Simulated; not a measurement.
# The gap of SnS2/SnS2 (1T multilayer): a ladder of methods and an error budget

The study climbs from cheap functionals to G0W0 on SnS2/SnS2 (1T multilayer) and then asks what each convergence step is worth.

Program: an electronic-structure code. Level of theory: density functionals, hybrids, G0W0, plane waves, PAW. Results are calculated unless marked as measured.

## 1. Starting point

The cell holds 6 atoms: 2 Sn and 4 S. Its edges and angles: a = 3.700 Å, b = 3.700 Å, c = 44.800 Å, α = 90.0°, β = 90.0°, γ = 120.0°. Regions: layer 1 (SnS2), 3 atoms (1 Sn and 2 S); layer 2 (SnS2), 3 atoms (1 Sn and 2 S). Vacuum lies along c.

The start is a generated structure, not a measured one. At the settings of the band run the largest force is still 0.09 eV/Å. The Coulomb interaction is cut off across the vacuum.

## 2. Relaxing the structure

Gaps follow bond lengths, so the structure is brought to rest first.

This step: DFT, PBE-D3(BJ), plane waves, PAW; PAW set soft_1.

input.yaml

```yaml
crystal:
  lattice:
    - [3.7, 0.0, 0.0]
    - [-1.85, 3.204293994, 0.0]
    - [0.0, 0.0, 44.8]
  atoms:
    - { symbol: Sn, position: [0.0, 0.0, 0.4341517857] }
    - { symbol: S, position: [0.3333333333, 0.6666666667, 0.4665178572] }
    - { symbol: S, position: [0.6666666667, 0.3333333333, 0.4017857142] }
    - { symbol: Sn, position: [0.0, 0.0, 0.5658482143] }
    - { symbol: S, position: [0.3333333333, 0.6666666667, 0.5982142858] }
    - { symbol: S, position: [0.6666666667, 0.3333333333, 0.5334821428] }
  periodic: [true, true, false]
kpoints:
  mp_grid: { grid: [6, 6, 1] }
hamiltonian:
  xc: pbe
  dispersion: d3bj
  pseudopotentials: { kind: paw, paw: { folder: soft_1 } }
scf:
  occupations: { method: fermi_dirac, width: 0.02 }
relax:
  f_tol: 0.01
  max_steps: 100
  cell: {}
```

On the command line:

```bash
$ dft run input.yaml --threads 3 --pin off --max-ram 92160MiB --backend cuda --events-out ev --progress --plain --runs-dir out --devices 1 --max-vram 13GiB
```

Numbers of over 12 decimals in the logs are rounded to 6 here.

The program printed:

```text
GPUs: using 1 of 1 available (devices: 1).
Engine: dft, x86_64-unknown-linux-gnu
Pseudopotentials: kind: paw
Pseudopotential: Sn, paw, valence charge 14, recommended cutoff 420 eV (normal), soft_1/Sn.paw
Pseudopotential: S, paw, valence charge 6, recommended cutoff 420 eV (normal), soft_1/S.paw
Functional definition: PBE
  parameter kappa = 0.804
  parameter beta = 0.066725
  exchange = pbe_x(kappa = kappa, mu = beta*pi^2/3)
  correlation = pbe_c(beta = beta)
device memory: the entry about to start is reckoned to put 4.4 GiB on a device that reports 44.2 GiB free (of which the cap on the GPU budget leaves the run 13.0 GiB)
GPU FFT provider: cuFFT
GPU libraries: cuBLAS 13.8.2, cuFFT 12.4.0, cuSOLVER 12.3.4
Crystal: 6 atoms, lattice volume = 531.144 Å³
Basis set: ecut = 420 eV, 10433 PW (Γ), exchange–correlation on 50×50×600 points (8 copies of the dense FFT grid, shifted against one another)
Bands: 32, of which v1, the nominal top of the filled ones, is band 26 counted from 1 (25 counted from 0)
Symmetry: 12 space group operations
Space group: P-3m1 (ITA 164), of the structure as read, at distance tolerance 8.1e-5 Å
k-points: 7 of 36
Non-local potential: Sn, projectors of the file, l = 0: 2, l = 1: 2, l = 2: 2, l = 3: 1
Non-local potential: S, projectors of the file, l = 0: 2, l = 1: 2, l = 2: 1
PAW form: soft (Blöchl's): semilocal exchange-correlation on the pseudo side does not see the compensation charge
PAW one-centre angular grid: Sn, 590 points (default); XC on 64 Gauss nodes
PAW one-centre angular grid: S, 110 points (default); XC on 64 Gauss nodes
Initial density: superposition of atomic densities (neutral atoms: chi_scale 0, normalization atom)
Initial wavefunctions: pseudopotential atomic-orbital guess
GPU buffer pool allocated for 187500 grid points (all kernels)
GPU transforms: local potential and band sums: pruned to the plane-wave sphere, on 25×25×300
Functional: x = pbe(κ = 0.804, μ = 0.219515), c = pbe(β = 0.066725)
SCF iter   1: F=—  HF=-15661.737911 eV  |F-HF|=—  |Δ(HF+E_count)|=         —  Δρ=2.08e-2  dr2=3.64e0  ethr=3.10e-3  ⟨swp⟩=18.1  Hψ=1931  notcnv=0
preconditioner: auto → Resta (q_TF=auto, 1.852 Å⁻¹)  ε∞=1.6  [insulator: Δε(μ)=2.101 eV  Ē_g=15.133 eV  σ=0.020 eV  W_gap=1.00  n_scr=26 (ndim 8)  ℏωp=11.6 eV  f_vac=0.718  D(μ)=0.00/eV (n_scr^D=0)  ε∞_Penn≈1.6  vacuum switching on, ρ_ref=1.7e-2 e/Å³]
SCF iter   2: F=—  HF=-15660.721591 eV  |F-HF|=—  |Δ(HF+E_count)|=    1.02e0  Δρ=8.63e-3  dr2=3.39e-1  ethr=3.10e-3  ⟨swp⟩=5.0  Hψ=629  notcnv=0  defer=13
SCF iter   3: F=—  HF=-15660.677545 eV  |F-HF|=—  |Δ(HF+E_count)|=   4.40e-2  Δρ=4.14e-3  dr2=6.28e-2  ethr=6.52e-4  ⟨swp⟩=3.9  Hψ=450  notcnv=0  defer=13
[...]
basis re-selected at this cell: Δ(F+E_penalty+E_count) = +1.700e-4 eV, ΔP = -0.001 N/m vs the last step (what re-selecting the basis moved, of the pressure what is left beyond the Pulay correction that the steps carried, after the strain that the cell walked since its last selection, with what the two solves' SCF thresholds leave and, on support functions, any second-order correction that the steps lacked; it is no m [...]
SCF converged after 7 iterations
Free energy (F): -15660.699937 eV
Harris-Foulkes:  -15660.699937 eV  (|F-HF|=1.86e-10)
Internal energy: -15660.699937 eV  (E = F + TS)
E sigma→0 (E₀):  -15660.699937 eV
Fermi energy:    -5.971487 eV
--- Per-component energies (eV) ---
  E_band       = -918.569701
  E_kinetic    = 757.797231
  E_local      = -163006.357919  (includes V_loc(G=0)·N_el)
  E_nonlocal   = 428.751049
  E_hartree    = 81041.120894
  E_xc         = -604.570785
  E_vxc        = -488.045485  (∫ρ·V_xc dr)
  E_paw        = -11178.214809  (= ΣΔE_a)
  E_vpaw       = -692.956999  (= ΣTr[D̂ρ^β])
  E_aug_tail   = 0.000588  (compensation charges beyond the density's cutoff)
  E_ewald      = 76902.440617
  E_disp       = -1.666803  (pairwise vdW)
  E_smearing   = -0.000000  (= −TS)
  E_closure    = 0.000000  (closes the sum)
  Σ components = -15660.699937   (vs F -15660.699937, Δ=0.00e0)
--- Forces (eV/Å), atoms counted from 1 ---
  atom   1  Sn    -0.00000000    -0.00000000     0.00145732
  atom   2  S      0.00000000    -0.00000000    -0.00169344
  atom   3  S      0.00000000     0.00000000    -0.00169014
  atom   4  Sn     0.00000000     0.00000000    -0.00145732
  atom   5  S      0.00000000    -0.00000000     0.00169014
  atom   6  S      0.00000000     0.00000000     0.00169344
  max |Σ_I F_I| component: 3.61e-17 eV/Å
--- 2D stress c σ (N/m, compression-positive) ---
       -0.012661      -0.000000      -0.000000
       -0.000000      -0.012661      -0.000000
       -0.000000      -0.000000      -0.000000
  P = ½ c Tr σ = -0.0127 N/m
--- Band table (eV; the first three rows and the last of 7) ---
  k-point 0: bands = [... 22 lower, -6.9276, -6.9276, -6.8513, -6.8513, -4.5600, -3.9086, -2.9591, -2.9228, ... 2 higher]
  k-point 1: bands = [... 22 lower, -7.6883, -6.9202, -6.8654, -6.7395, -3.9406, -3.7450, -2.1458, -1.9347, ... 2 higher]
  k-point 2: bands = [... 22 lower, -7.4796, -7.0595, -7.0506, -6.8640, -4.8181, -4.5408, -1.9033, -1.7706, ... 2 higher]
  k-point 6: bands = [... 22 lower, -7.7313, -7.7313, -7.1411, -7.1411, -4.4157, -3.8543, -0.9772, -0.9772, ... 2 higher]
--- Relaxed structure (5 steps of the walk, 4 accepted, 1 SCFs on fresh bases) ---
  F+E_penalty+E_count = -15660.69993728 eV   max|allowed force component| = 1.693e-3 eV/Å   (the final SCF, on the basis selected at the relaxed cell)
  cell:  # Å, volume = 522.4084 Å³
    - [3.669448, 0.0, 0]
    - [-1.834724, 3.177835, 0]
    - [0, 0, 44.8]
  atoms:
    - { symbol: Sn, position: [0, 0, 0.435221] }
    - { symbol: S, position: [0.333333, 0.666667, 0.468232] }
    - { symbol: S, position: [0.666667, 0.333333, 0.402159] }
    - { symbol: Sn, position: [0, 0, 0.564779] }
    - { symbol: S, position: [0.333333, 0.666667, 0.597841] }
    - { symbol: S, position: [0.666667, 0.333333, 0.531768] }
```

Run time: 26 s. Hardware: 1 × NVIDIA H100 80GB HBM3 (shared by 6 runs) with 3 threads of AMD EPYC 7R13 (Zen 3), shared host; peak memory 1 GiB; 47 s of CPU time.

Step by step:

```tsv
step	energy less that of the first step (eV)	largest force component (eV/Å)	volume (Å³)
1	0.0000	0.2328	531.14
2	0.0413	0.5492	513.88
3	-0.0206	0.0174	524.08
4	-0.0213	0.0212	521.15
5	-0.0215	0.0017	522.41
6*	-0.0213	0.0017	522.41
```

Relaxation steps marked * repeat the geometry before them on a plane-wave basis chosen anew for their cell, so energy and pressure can jump there. Relaxation step 2 was tried and not accepted.

The run keeps the 12 symmetry operations that it works with, so distortions that break them were not tested.

```tsv
cell as run	before	after	change
a (Å)	3.700	3.669	-0.8 %
b (Å)	3.700	3.669	-0.8 %
```

The atoms that moved most (Å, along periodic axes as changes of fractional coordinates times the final cell, across vacuum about the mean position):

```tsv
atom	dx	dy	dz	length
S6	0.000	0.000	-0.077	0.077
S2	0.000	0.000	0.077	0.077
Sn4	0.000	0.000	-0.048	0.048
Sn1	0.000	0.000	0.048	0.048
S3	0.000	0.000	0.017	0.017
S5	0.000	0.000	-0.017	0.017
```

Final coordinates:

```xyz
6
Lattice="3.6694 0.0000 0.0000 -1.8347 3.1778 0.0000 0.0000 0.0000 44.8000" Properties=species:S:1:pos:R:3
Sn    0.0000    0.0000   19.4979
S     0.0000    2.1186   20.9768
S     1.8347    1.0593   18.0167
Sn    0.0000    0.0000   25.3021
S     0.0000    2.1186   26.7833
S     1.8347    1.0593   23.8232
```

## 3. PBE bands

Levels along a band path, at the cheap level, show where the edges lie and whether the meshes to come will hold them.

This step: DFT, PBE, plane waves, PAW; PAW set soft_1.

The cell differs from the one that the last finished run ended in (c 44.800 → 40.700 Å).

input.yaml

```yaml
crystal:
  lattice:
    - [3.6694479733, 0.0, 0.0]
    - [-1.8347239866, 3.1778351627, 0.0]
    - [0.0, 0.0, 40.7]
  atoms:
    - { symbol: Sn, position: [0.0, 0.0, 0.4286956786] }
    - { symbol: S, position: [0.3333333333, 0.6666666667, 0.4650319667] }
    - { symbol: S, position: [0.6666666667, 0.3333333333, 0.3923029132] }
    - { symbol: Sn, position: [0.0, 0.0, 0.5713043214] }
    - { symbol: S, position: [0.3333333333, 0.6666666667, 0.6076970868] }
    - { symbol: S, position: [0.6666666667, 0.3333333333, 0.5349680333] }
  periodic: [true, true, false]
kpoints:
  mp_grid: { grid: [6, 6, 1] }
  band_path:
    path:
      - [0, 0, 0]
      - [0.5, 0, 0]
      - [0.3333333333333, 0.3333333333333, 0]
      - [0, 0, 0]
    npoints: 10
hamiltonian:
  xc: pbe
  pseudopotentials: { kind: paw, paw: { folder: soft_1 } }
scf:
  occupations: { method: fermi_dirac, width: 0.02 }
  n_extra_bands: 6
output:
  eigenvalues: true
  forces: true
  stress: true
  write_density: true
  write_potential: true
  elf: true
  volumetric_format: npy
```

The program printed:

```text
[...]
GPUs: using 1 of 1 available (devices: 1).
[...]
GPU FFT provider: cuFFT
GPU libraries: cuBLAS 13.8.2, cuFFT 12.4.0, cuSOLVER 12.3.4
Crystal: 6 atoms, lattice volume = 474.599 Å³
Basis set: ecut = 420 eV, 9221 PW (Γ), exchange–correlation on 50×50×576 points (8 copies of the dense FFT grid, shifted against one another)
Bands: 32, of which v1, the nominal top of the filled ones, is band 26 counted from 1 (25 counted from 0)
Symmetry: 12 space group operations
[...]
k-points: 7 of 36
[...]
GPU buffer pool allocated for 180000 grid points (all kernels)
[...]
SCF iter   1: F=—  HF=-15660.062102 eV  |F-HF|=—  |Δ(HF+E_count)|=         —  Δρ=2.18e-2  dr2=3.57e0  ethr=3.10e-3  ⟨swp⟩=18.1  Hψ=1928  notcnv=0
[...]
SCF iter  11: F=-15659.033128 eV  HF=-15659.033128 eV  |F-HF|=1.18e-8  |Δ(HF+E_count)|=   1.23e-7  Δρ=1.55e-6  dr2=1.51e-8  ethr=1.92e-10  ⟨swp⟩=28.9  Hψ=3094  notcnv=0
SCF 1 converged in 11 iterations: F = -15659.033128 eV  dr2 = 1.51e-8
[...]
NSCF: frozen V_eff on 31 k-points
SCF converged after 11 iterations
Free energy (F): -15659.033128 eV
[...]
Internal energy: -15659.033128 eV  (E = F + TS)
E sigma→0 (E₀):  -15659.033128 eV
Fermi energy:    -5.971483 eV
[...]
--- Forces (eV/Å), atoms counted from 1 ---
  atom   1  Sn    -0.00000000     0.00000000    -0.06693036
  atom   2  S     -0.00000000     0.00000000    -0.02512756
  atom   3  S      0.00000000    -0.00000000    -0.08854441
  atom   4  Sn     0.00000000    -0.00000000     0.06693036
  atom   5  S     -0.00000000     0.00000000     0.08854441
  atom   6  S      0.00000000    -0.00000000     0.02512756
  max |Σ_I F_I| component: 3.56e-17 eV/Å
--- 2D stress c σ (N/m, compression-positive) ---
        2.416338      -0.000000       0.000000
       -0.000000       2.416338       0.000000
        0.000000       0.000000       0.000000
  P = ½ c Tr σ = 2.4163 N/m
--- Band table (eV; the first three rows and the last of 7) ---
  k-point 0: bands = [... 22 lower, -6.9276, -6.9276, -6.8513, -6.8513, -4.5600, -3.9085, -2.9592, -2.9228, ... 2 higher]
  k-point 1: bands = [... 22 lower, -7.6883, -6.9201, -6.8653, -6.7394, -3.9406, -3.7450, -2.1458, -1.9347, ... 2 higher]
  k-point 2: bands = [... 22 lower, -7.4796, -7.0595, -7.0505, -6.8640, -4.8181, -4.5408, -1.9033, -1.7706, ... 2 higher]
  k-point 6: bands = [... 22 lower, -7.7313, -7.7313, -7.1411, -7.1411, -4.4157, -3.8543, -0.9773, -0.9773, ... 2 higher]
```

It took 9 s on 1 × NVIDIA H100 80GB HBM3 (shared by 6 runs) with 3 threads; peak memory 1.1 GiB; 16 s of CPU time.

The column dr2 measures how far the density is from self-consistency, as an energy; F and HF (Harris–Foulkes) agree once it is small.

Numbers from this step:

* filled bands: 26
* gap: 1.519 eV
* valence top at: k = (0.150, 0.000, 0.000)
* conduction bottom at: M
* least direct gap: 1.734 eV
* cell height: 40.70 Å
* thickness between outer atoms: 8.767 Å
* ionisation potential (top face): 6.739 eV
* electron affinity (top face): 5.220 eV

The gap is indirect, with the least direct gap 0.21 eV higher.

The electronic bands at the labelled points (eV, zero at the top of the highest nominally filled band):

```tsv
point	band 23	band 24	band 25	band 26	band 27	band 28	band 29	band 30
Γ	-0.19	-0.19	-0.11	-0.11	2.18	2.83	3.78	3.82
halfway	-0.89	-0.21	-0.21	-0.05	2.37	2.70	4.81	5.05
M	-0.70	-0.50	-0.42	-0.21	1.52	1.67	4.65	4.77
halfway	-0.96	-0.79	-0.53	-0.30	2.23	2.36	5.53	5.75
K	-0.99	-0.99	-0.40	-0.40	2.32	2.88	5.76	5.76
halfway	-0.96	-0.81	-0.46	-0.04	2.82	2.83	5.47	5.59
Γ	-0.19	-0.19	-0.11	-0.11	2.18	2.83	3.78	3.82
```

Electrostatic potential energy in the ca plane at fractional y = 0.000, with atoms of Sn within 0.2 Å of it. With pseudopotentials it is smooth inside the atoms' cores, unlike the true potential.

Ten even steps from '0' (-33 eV) to '9' (0 eV), each cell a mean:
```
99999999999999999999860386047999999986038603
99999999999999999999873000168999999987300016
99999999999999999999887534678899999988753467
99999999999999999998888877888899999888887788
99999999999999999998778888887789999877888888
99999999999999999998788888887889999878888888
99999999999999999998887666788899999888766678
99999999999999999999885201478999999988520147
99999999999999999999871042058999999987104205
99999999999999999999860598037999999986059813
```
Columns run along c (16.0 Å, from fractional 0.21 to 0.61 of the cell; values clipped at the 3rd and 97th percentile), rows up along a (3.7 Å). Atoms in or near the plane, at fractional coordinates: Sn at (0.43, 0.00), Sn at (0.57, 0.00).

ELF in the ca plane at fractional y = 0.000, with atoms of Sn within 0.2 Å of it. It is the smooth field of the valence electrons, not physical close to the nuclei.

Ten even steps from '0' (0.00) to '9' (0.76), each cell a mean:
```
00000000000000000000122000232100000012200023
00000000000000000012333212333210001233321233
00000000000000001346664333456641003566433345
00000000000000013689986323589973016898632358
00000000000000024799997312589984027999731258
00000000000000014799997322589984027999732258
00000000000000002467875323478762015787532347
00000000000000000123443322345421002344332234
00000000000000000001233101232100000123310123
00000000000000000000122000132000000012200013
```
Columns run along c (16.0 Å, from fractional 0.21 to 0.61 of the cell), rows up along a (3.7 Å). Atoms in or near the plane, at fractional coordinates: Sn at (0.43, 0.00), Sn at (0.57, 0.00).

## 4. PBE+SOC

Spin-orbit coupling can split or shift the edges; a non-collinear run measures by how much.

This step: DFT, PBE with spin-orbit coupling, plane waves, PAW; PAW set soft_1.

Edit input.yaml of step 3 so:

```diff
@@ -17,13 +17,16 @@
     path:
-      - [0, 0, 0]
-      - [0.5, 0, 0]
-      - [0.3333333333333, 0.3333333333333, 0]
-      - [0, 0, 0]
-    npoints: 10
+      - [0.0, 0.0, 0.0]
+      - [0.5, 0.0, 0.0]
+      - [0.3333333333, 0.3333333333, 0.0]
+      - [0.15, 0.0, 0.0]
+    npoints: 1
 hamiltonian:
   xc: pbe
-  pseudopotentials: { kind: paw, paw: { folder: soft_1 } }
+  pseudopotentials: { kind: paw_fr, paw: { folder: soft_1 } }
 scf:
-  occupations: { method: fermi_dirac, width: 0.02 }
-  n_extra_bands: 6
+  occupations: { method: fixed }
+  n_extra_bands: 12
+magnetization:
+  noncollinear: true
+  spin_orbit: true
 output:
@@ -32,5 +35 @@
   stress: true
-  write_density: true
-  write_potential: true
-  elf: true
-  volumetric_format: npy
```

The program printed:

```text
[...]
GPUs: using 1 of 1 available (devices: 1).
[...]
non-collinear run that drives no moment, with spin-orbit: no starting moment large enough to seed its density (crystal.atoms[].spin), no starting occupations that ask for one, no magnetisation constraint and no magnetic field, so the semilocal B_xc is pinned to zero
[...]
k-point 1: bands = [... 48 lower, -6.8613, -6.8613, -6.7343, -6.7343, -3.9382, -3.9382, -3.7418, -3.7418, ... 8 higher]
  k-point 2: bands = [... 48 lower, -7.0457, -7.0457, -6.8595, -6.8595, -4.8136, -4.8136, -4.5376, -4.5376, ... 8 higher]
  k-point 6: bands = [... 48 lower, -7.1461, -7.1461, -7.1332, -7.1332, -4.4111, -4.4111, -3.8495, -3.8495, ... 8 higher]
[key lines of the parts left out:]
SCF converged after 11 iterations
Magnetization: |M| = 0.0000 μB,  M = (+0.0000, +0.0000, +0.0000) μB
Free energy (F): -15663.326837 eV
Fermi energy:    -6.734256 eV
P = ½ c Tr σ = 2.3777 N/m
```

Run time: 13 s. Hardware: 1 × NVIDIA H100 80GB HBM3 (shared by 6 runs) with 3 threads; peak memory 1.1 GiB; 19 s of CPU time.

This step gave:

```
gap                             : 1.520 eV
valence top at                  : k = (0.150, 0.000, 0.000)
conduction bottom at            : M
least direct gap                : 1.737 eV
ionisation potential (top face) : 6.734 eV
electron affinity (top face)    : 5.214 eV
```

The gap is that of PBE.

## 5. HSE06

The screened hybrid is the usual rung above semilocal functionals: a quarter of exact exchange, cut off beyond a few ångström.

This step: DFT, HSE06, plane waves, PAW; PAW set soft_1.

Edit input.yaml of step 4 so:

```diff
@@ -23,13 +23,8 @@
 hamiltonian:
-  xc: pbe
-  pseudopotentials: { kind: paw_fr, paw: { folder: soft_1 } }
+  xc: hse06
+  pseudopotentials: { kind: paw, paw: { folder: soft_1 } }
 scf:
   occupations: { method: fixed }
-  n_extra_bands: 12
-magnetization:
-  noncollinear: true
-  spin_orbit: true
+  n_extra_bands: 6
 output:
   eigenvalues: true
-  forces: true
-  stress: true
```

The program printed:

```text
[...]
GPUs: using 1 of 1 available (devices: 1).
[...]
davidson cushion auto → on  (no smearing: the cushion is to keep the highest requested band from converging to the state above it; pin scf.eigensolver.cushion to override)
[...]
GPU FFT provider: cuFFT
GPU libraries: cuBLAS 13.8.2, cuFFT 12.4.0, cuSOLVER 12.3.4
Crystal: 6 atoms, lattice volume = 474.599 Å³
Basis set: ecut = 420 eV, 9221 PW (Γ)
[...]
k-point 0: bands = [... 22 lower, -7.5631, -7.5631, -7.4803, -7.4803, -4.2822, -3.6128, -2.6651, -2.6252, ... 2 higher]
  k-point 1: bands = [... 22 lower, -8.4312, -7.6154, -7.4949, -7.3587, -3.6370, -3.4217, -1.7951, -1.5633, ... 2 higher]
  k-point 2: bands = [... 22 lower, -8.2319, -7.7647, -7.6993, -7.4975, -4.5955, -4.2990, -1.5326, -1.4070, ... 2 higher]
  k-point 6: bands = [... 22 lower, -8.4820, -8.4820, -7.8421, -7.8421, -4.1468, -3.5169, -0.5466, -0.5466, ... 2 higher]
  the weakly bound empty levels are not read free of the cell's end (exact_exchange)
[key lines of the parts left out:]
Free energy (F): -15669.452822 eV
Fermi energy:    -7.358743 eV
```

Elapsed: 33 s, on 1 × NVIDIA H100 80GB HBM3 (shared by 6 runs) with 3 threads; peak memory 1.7 GiB.

Numbers from this step:

```
gap                             : 2.335 eV
valence top at                  : k = (0.150, 0.000, 0.000)
conduction bottom at            : M
least direct gap                : 2.575 eV
ionisation potential (top face) : 7.358 eV
electron affinity (top face)    : 5.023 eV
```

The gap stands +0.82 eV against PBE.

(Part 1 of 2 ends here.)

[Paths, hosts, dates, memory and timing lines, banners, echoed tables and standing remarks are left out of the program output.]

[Logs are printed without paths, hosts, clocks, repeated set-up lines and the standing remarks that a program may print on its own settings, such as how far it seeks lower states.]

[Runs of the session that timed out or met a known fault of the program may be left out.]

[Cells called generated may have been cut or substituted from an entry of the Crystallography Open Database or the Materials Project.]

[Hosts, paths, dates, database ids (printed as entryN), source tags and the programs' standing remarks are cut or masked in the printed files.]
